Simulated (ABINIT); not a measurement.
SrTlF3 (Pm-3m): zone-centre phonons. It takes space group Pm-3m (No. 221, cubic). Conventional cell: a = 4.597 Å, b = 4.597 Å, c = 4.597 Å, α = 90.00°, β = 90.00°, γ = 90.00°. Nearest to Tl lie 12 F at 3.25 Å. Sr has 6 F at 2.30 Å nearest. F has 2 Sr at 2.30 Å nearest. Farther neighbours and most contacts between anions are not listed. The calculation used DFT LDA, scalar-relativistic, plane waves, PseudoDojo norm-conserving pseudopotentials in ABINIT 10.8.3, with cutoff 34 Ha, 4×4×4 k-mesh, nonlocal form spherical harmonics, fixed occupations, q point (0, 0, 0), field response on, tolvrs 1.00e-10 in one of its runs. The space group after relaxation is Pm-3m and the volume per atom is 19.4 Å³. The highest optical zone-centre mode (no LO-TO term) is 420.8 cm⁻¹. The lowest optical zone-centre mode is -103.9 cm⁻¹ and the highest mode moved by the LO-TO term is 467.6 cm⁻¹. The mean high-frequency dielectric constant is 2.85. The largest Born charge in size (third of the trace) is 2.51 e and for “imaginary optical modes at the zone centre (no q mesh in this session)” the answer is yes. At the LDA level the optical modes of SrTlF3 (Pm-3m) at the zone centre (no LO-TO term) run from 104i to 421 cm⁻¹, so the structure is a saddle point, with 6 modes beyond 10i cm⁻¹ there. The base run prints -1.9 GPa, mostly the error of a finite basis; the relaxation, with a smoothed and higher cutoff, had brought the cell to rest. An error of this size shows a cutoff that is short for these files. The structure was built from a prototype and need not be the compound's stable phase. These are harmonic frequencies at zero temperature: anharmonic shifts and linewidths and thermal expansion are left out. Spin-orbit coupling is left out, which can matter for the heavy elements here.

Measured cost of this study's runs, whether or not they are used above (ABINIT, LDA, SrTlF3, 5 atoms, k-mesh 4×4×4), on shared hosts:

| run | cutoff | hardware | runs | wall time |
| --- | --- | --- | --- | --- |
| single point | 34 Ha | 4 MPI ranks of Arm Neoverse V1 | 2 | 12 to 30 s each |
| relax cell and atoms | 34 Ha | 4 MPI ranks of Arm Neoverse V1 | 2 | 39 s to 4.6 min each |
| relax cell and atoms | 42 Ha | 4 MPI ranks of Arm Neoverse V1 | 1 | 1.7 min |
| non-self-consistent bands | 34 Ha | 4 MPI ranks of Arm Neoverse V1 | 1 | 14 s |
| zone-centre linear response | 34 Ha | 4 MPI ranks of Arm Neoverse V1 | 1 | 4 min |
| zone-centre analysis | 34 Ha | 1 thread of Arm Neoverse V1 | 1 | 0.51 s |

Each time is that of one step. Some steps read the files of earlier runs, which need not all be listed here.

[Hosts, paths, dates, database ids (printed as entryN), source tags and the programs' standing remarks are cut or masked in the printed files.]
